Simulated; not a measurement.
# Simulated STM of Pt(110)-(1x2)-Li, longbridge site, part 4 of 4

What would an STM show on Pt(110)-(1x2)-Li, longbridge site at several biases?

Plane-wave DFT, PBE-D3(BJ), built-in PAW (the session's first sound run).

So far, work function, upper face (eV): step 2 (relaxing the slab, PBE D3(BJ)) 3.74; step 3 (band densities for the images, PBE D3(BJ)) 3.75; step 4 (another functional: hamiltonian.xc = "r2scan") 3.75; step 5 (another functional: hamiltonian.xc = "rpbe") 3.62.

## 7. Varying the input: basis.xc_grid = 2 and scf.occupations.width = 0.01

Level of this step: plane-wave DFT, PBE-D3(BJ), built-in PAW; Tersoff-Hamann images.

Another changed input: it repeats the earlier run that gave the images with basis.xc_grid to 2 and scf.occupations.width from 0.05 to 0.01; its output block differs too.

Input file input.yaml:

```yaml
crystal:
  lattice:
    - [7.84, 0.0, 0.0]
    - [0.0, 2.7718585823, 0.0]
    - [0.0, 0.0, 24.3894647095]
  atoms:
    - { symbol: Pt, position: [0.0, 0.0, 0.3485111339] }
    - { symbol: Pt, position: [0.5, 0.0, 0.3485111339] }
    - { symbol: Pt, position: [0.25, 0.5, 0.4053360502] }
    - { symbol: Pt, position: [0.75, 0.5, 0.4053360502] }
    - { symbol: Pt, position: [0.005427237, 0.0, 0.4628630683] }
    - { symbol: Pt, position: [0.494572763, 0.0, 0.4628630683] }
    - { symbol: Pt, position: [0.25, 0.5, 0.5288032408] }
    - { symbol: Pt, position: [0.75, 0.5, 0.5206197723] }
    - { symbol: Pt, position: [-0.014192439, 0.0, 0.5758198954] }
    - { symbol: Pt, position: [0.514192439, 0.0, 0.5758198954] }
    - { symbol: Li, position: [0.25, 0.0, 0.6283628857] }
kpoints:
  mp_grid: { grid: [8, 22, 1] }
hamiltonian:
  xc: pbe
  dispersion: d3bj
scf:
  occupations: { method: fermi_dirac, width: 0.01 }
  convergence: { dr2_threshold: 1.0e-09 }
  n_extra_bands: 23
efield:
  axis: 3
  dipole_correction: true
  ramp_position: 0.97
  ramp_width: 0.06
output:
  band_densities: [{ e_range: [-0.4, 0] }, { e_range: [0, 0.4] }]
  write_potential: true
  write_density: true
  volumetric_format: npy
basis:
  xc_grid: 2
```

On the command line:

```console
$ dft run input.yaml --threads 4 --pin off --max-ram 6144MiB --backend cpu --events-out ev --progress --plain --runs-dir out
```

Numbers of over 12 decimals in the logs are rounded to 6 here.

What it wrote:

```text
[...]
Crystal: 11 atoms, lattice volume = 530.017 Å³
Basis set: ecut = 420 eV, 10371 PW (Γ), exchange–correlation on 108×40×360 points (8 copies of the dense FFT grid, shifted against one another)
Bands: 115, of which v1, the nominal top of the filled ones, is band 92 counted from 1 (91 counted from 0)
Symmetry: 4 space group operations
[...]
k-points: 60 of 176
[...]
SCF iter   1: F=—  HF=-125436.483352 eV  |F-HF|=—  |Δ(HF+E_count)|=         —  Δρ=8.84e-3  dr2=2.17e0  ethr=1.77e-3  p=0.196 e·Å  D=6.70e-2 V/Å  ΔV_dip=-1.63 eV  dr2_dipole=8.35e-2  V_vac-E_F(+/−)=3.39/5.02 eV  ⟨swp⟩=8.2  Hψ=29060  notcnv=0  defer=359
[...]
SCF iter  15: F=-125436.396836 eV  HF=-125436.396836 eV  |F-HF|=2.04e-10  |Δ(HF+E_count)|=   2.97e-9  Δρ=8.12e-8  dr2=6.53e-11  ethr=1.00e-12  p=0.192 e·Å  D=6.54e-2 V/Å  ΔV_dip=-1.60 eV  dr2_dipole=7.75e-13  V_vac-E_F(+/−)=3.76/5.36 eV  ⟨swp⟩=3.5  Hψ=16028  notcnv=0
SCF 1 converged in 15 iterations: F = -125436.396836 eV  dr2 = 6.53e-11
[...]
SCF converged after 15 iterations
[...]
Free energy (F): -125436.396836 eV
[...]
Internal energy: -125436.390132 eV  (E = F + TS)
E sigma→0 (E₀):  -125436.393484 eV
Entropy (-TS):   -0.006704 eV (-0.609 meV/atom)
Fermi energy:    3.511445 eV
Dipole field:    D = 0.065434 V/Å  (p = 0.191660 e·Å, saw-weighted, corrected)
Work function:   Φ+ = 3.7613 eV   Φ− = 5.3572 eV
[...]
--- Band table (eV; the first three rows and the last of 60) ---
  k-point 0: bands = [... 88 lower, 3.0906, 3.2134, 3.3735, 3.4197, 3.4786, 3.4951, 3.5075, 3.5611, ... 19 higher]
  k-point 1: bands = [... 88 lower, 3.0989, 3.1960, 3.2273, 3.3189, 3.3516, 3.3751, 3.5846, 3.6494, ... 19 higher]
  k-point 2: bands = [... 88 lower, 2.9831, 3.0865, 3.1632, 3.2312, 3.2831, 3.3334, 3.5179, 3.7759, ... 19 higher]
  k-point 59: bands = [... 88 lower, 3.7477, 3.7640, 3.7969, 5.2662, 5.3803, 5.6515, 5.6801, 6.2757, ... 19 higher]
--- Band densities, each state counted as filled ---
  window                                       electrons  max residual (eV)  cut levels
  e_range: [-0.4, 0]                            8.295455             2.1e-6           0
  e_range: [0, 0.4]                             5.943182             4.9e-4           0
```

Elapsed: 3.3 min, on 4 threads of Arm Neoverse V1, shared host; peak memory 4 GiB; 13 min of CPU time.

Numbers from this step:

```
energy at zero smearing        : -125436.3935 eV
work function, upper face      : 3.761 eV
work function, lower face      : 5.357 eV
dipole along the normal        : 0.1917 e·Å
decay constant at -0.4 V       : 1.028 Å⁻¹
decay constant at +0.4 V       : 1.037 Å⁻¹
step between the vacuum levels : -1.596 eV
```

Tip height over the top atom over a1 and a2. Constant current at the density 6.706e-05 e/Å^3, sample bias -0.4 V.

Ten even steps from '0' (2.40 Å) to '9' (3.25 Å):
```
788999999998876543210012456
788999999998876543210012456
788999999998876543200012356
778999999998876543200012356
778999999998876543100012356
778999999998876543100012356
778999999998876543100012346
778999999998876543100012346
678999999998876542100012346
678999999998876542100012345
678999999998876542100012346
778999999998876543100012346
778999999998876543100012346
778999999998876543100012356
778999999998876543100012356
778999999998876543200012356
788999999998876543200012356
788999999998876543210012456
788999999998876543210012456
788999999998876543210012456
```
Columns: a1 from 0 to 0.963; rows upwards: a2 from 0 to 0.95.

Tip height over the top atom over a1 and a2. Constant current at the density 3.538e-05 e/Å^3, sample bias +0.4 V.

Ten even steps from '_' (2.48 Å) to '@' (3.24 Å):
```
**##%%@@@@@@@@@@@@@@@@%%%%##**++==--::..____..::--==**
**##%%@@@@@@@@@@@@@@@@%%%%##**++==--::..____..::--==++
**##%%@@@@@@@@@@@@@@@@%%%%##**++==--....____..::--==++
**##%%@@@@@@@@@@@@@@@@%%%%##**++==::....____..::--==++
**##%%%%@@@@@@@@@@@@@@%%%%##**++==::..______..::--==++
**##%%%%@@@@@@@@@@@@@@%%####**++--::..______..::--==++
**##%%%%@@@@@@@@@@@@@@%%####**==--::..______..::--==++
**##%%%%@@@@@@@@@@@@@@%%####**==--::..________..--==++
**##%%%%@@@@@@@@@@@@@@%%##****==--::..________..--==++
**##%%%%@@@@@@@@@@@@@@%%##**++==--::..________..--==++
**##%%%%@@@@@@@@@@@@@@%%##****==--::..________..--==++
**##%%%%@@@@@@@@@@@@@@%%####**==--::..________..--==++
**##%%%%@@@@@@@@@@@@@@%%####**==--::..______..::--==++
**##%%%%@@@@@@@@@@@@@@%%####**++--::..______..::--==++
**##%%%%@@@@@@@@@@@@@@%%%%##**++==::..______..::--==++
**##%%@@@@@@@@@@@@@@@@%%%%##**++==::....____..::--==++
**##%%@@@@@@@@@@@@@@@@%%%%##**++==--....____..::--==++
**##%%@@@@@@@@@@@@@@@@%%%%##**++==--::..____..::--==++
**##%%@@@@@@@@@@@@@@@@%%%%##**++==--::..____..::--==**
**##%%@@@@@@@@@@@@@@@@%%%%##**++==--::..__....::--==**
```
Columns: a1 from 0 to 0.963; rows upwards: a2 from 0 to 0.95.

```tsv
quantity	this run	earlier run	difference
work function, upper face (eV)	3.761	3.754	0.0071
work function, lower face (eV)	5.357	5.356	0.0014
dipole along the normal (e·Å)	0.1917	0.1923	-6.9e-4
decay constant at -0.4 V (Å⁻¹)	1.028	1.027	7.6e-4
corrugation at -0.4 V, setpoint from 3 Å (Å)	0.8541	0.8022	0.052
decay constant at +0.4 V (Å⁻¹)	1.037	1.036	3.2e-4
corrugation at +0.4 V, setpoint from 3 Å (Å)	0.7646	0.7663	-0.0017
```

What moves beyond 0.01 in its unit (for the dipole 0.5 % and 5e-5 e·Å, for corrugations under 0.1 Å a tenth of their size): corrugation at -0.4 V, setpoint from 3 Å (+0.0518 Å).

## 8. Outcome

| Quantity | Value |
| --- | --- |
| work function | 3.75 eV |
| filled states, sample bias -0.05 V, setpoint the mean density at 3 Å | corrugation 0.72 Å, highest over Li |
| filled states, sample bias -0.05 V, setpoint the mean density at 5 Å | corrugation 0.47 Å, highest over Li |
| filled states, sample bias -0.4 V, setpoint the mean density at 3 Å | corrugation 0.80 Å, highest over Li |
| filled states, sample bias -0.4 V, setpoint the mean density at 5 Å | corrugation 0.55 Å, highest over Li |
| filled states, sample bias -1.2 V, setpoint the mean density at 3 Å | corrugation 0.88 Å, highest over Li |
| filled states, sample bias -1.2 V, setpoint the mean density at 5 Å | corrugation 0.61 Å, highest over Li |
| empty states, sample bias +0.05 V, setpoint the mean density at 3 Å | corrugation 0.58 Å, highest over Li |
| empty states, sample bias +0.05 V, setpoint the mean density at 5 Å | corrugation 0.36 Å, highest over Li |
| empty states, sample bias +0.4 V, setpoint the mean density at 3 Å | corrugation 0.77 Å, highest over Li |
| empty states, sample bias +0.4 V, setpoint the mean density at 5 Å | corrugation 0.52 Å, highest over Li |
| empty states, sample bias +1.2 V, setpoint the mean density at 3 Å | corrugation 1.0 Å, highest over Pt |
| empty states, sample bias +1.2 V, setpoint the mean density at 5 Å | corrugation 0.83 Å, highest over Li |

The bright spots lie over Li in the filled states and over Li or, by bias and height, over Pt in the empty states, with corrugations from 0.36 to 1.0 Å. Between 3 and 5 Å the density falls as exp(−2κz) with κ from 1.00 to 1.06 Å⁻¹, so the current drops by a factor of 7.4 to 8.4 per ångström. Windows of 0.1 eV or less hold few states of the mesh, so their images are sensitive to sampling. The Tersoff-Hamann model takes an s-wave tip and leaves out forces between tip and sample. The in-plane cell was held at the value typed in, not relaxed. Spin-orbit coupling is left out, which matters for the bands of elements this heavy.

[Logs are printed without paths, hosts, clocks, repeated set-up lines and the standing remarks that a program may print on its own settings, such as how far it seeks lower states.]

[Hosts, paths, dates, database ids (printed as entryN), source tags and the programs' standing remarks are cut or masked in the printed files.]
